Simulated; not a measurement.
Records of electronic-structure calculations.

**GePt (model cell, started as CsCl type): phonons and vibrational spectra**

Symmetry: Pm-3m, No. 221, cubic system. Conventional cell: a = 3.157 Å, b = 3.157 Å, c = 3.157 Å, α = 90.00°, β = 90.00°, γ = 90.00°. Nearest to Pt lie 8 Ge at 2.73 Å. Ge has 8 Pt at 2.73 Å nearest. Farther neighbours are not listed.

```xyz
2
Lattice="3.1569 0.0000 0.0000 0.0000 3.1569 0.0000 0.0000 0.0000 3.1569" Properties=species:S:1:pos:R:3 pbc="T T T"
Pt    0.0000    0.0000    0.0000
Ge    1.5785    1.5785    1.5785
```

```yaml
method: DFT r2SCAN, scalar-relativistic, plane waves, PAW
program: unnamed code
settings_of_one_run: cutoff 500 eV, 16×16×16 k-mesh, 2×2×2 q-mesh, Methfessel-Paxton occupations, smearing width 0.2 eV
cost: 4 runs, 15 min in all on 4 threads of Arm Neoverse N1, shared host (the runs of this entry)
notes: The structure was built from a prototype and need not be the compound’s stable phase. The program’s warnings: vibrations at or below zero. With no gap, or one that is small against the smearing, the frequencies hang on the k mesh and the smearing, most of all near Kohn anomalies. Spin-orbit coupling is left out, which can matter for the heavy elements here. The starting cell was built on a prototype and not taken from a measurement, so the phase need not exist. The q mesh stands for a supercell only 6.3 Å across, so branches between the solved wavevectors are rough. These are harmonic frequencies at zero temperature: anharmonic shifts, linewidths and thermal expansion are left out.
space_group_after_relaxation_within_0p01_a: Pm-3m
volume_per_atom: 15.7 Å³
electronic_character: no gap on this mesh
highest_optical_mode_at_the_zone_centre_no_lo_to_term: 57.6 cm⁻¹
lowest_optical_zone_centre_mode: 57.6 cm⁻¹
lowest_mode_on_the_q_mesh_acoustic_modes_at_gamma_apart: -44.7 cm⁻¹
highest_frequency_on_the_path_or_at_a_solved_wavevector: 191 cm⁻¹
imaginary_modes_on_the_2x2x2_q_mesh: yes
```

Modes are clearly imaginary (beyond 10i cm⁻¹) at 1 of the 4 irreducible wavevectors, most at q = (0, -0.5, -0.5) (44.7i cm⁻¹), so this structure is not a minimum of the energy. The optical modes at Γ form one degenerate level at 58 cm⁻¹.

[Logs are printed without paths, hosts, clocks, repeated set-up lines and the standing remarks that a program may print on its own settings, such as how far it seeks lower states.]

[Hosts, paths, dates, database ids (printed as entryN), source tags and the programs' standing remarks are cut or masked in the printed files.]
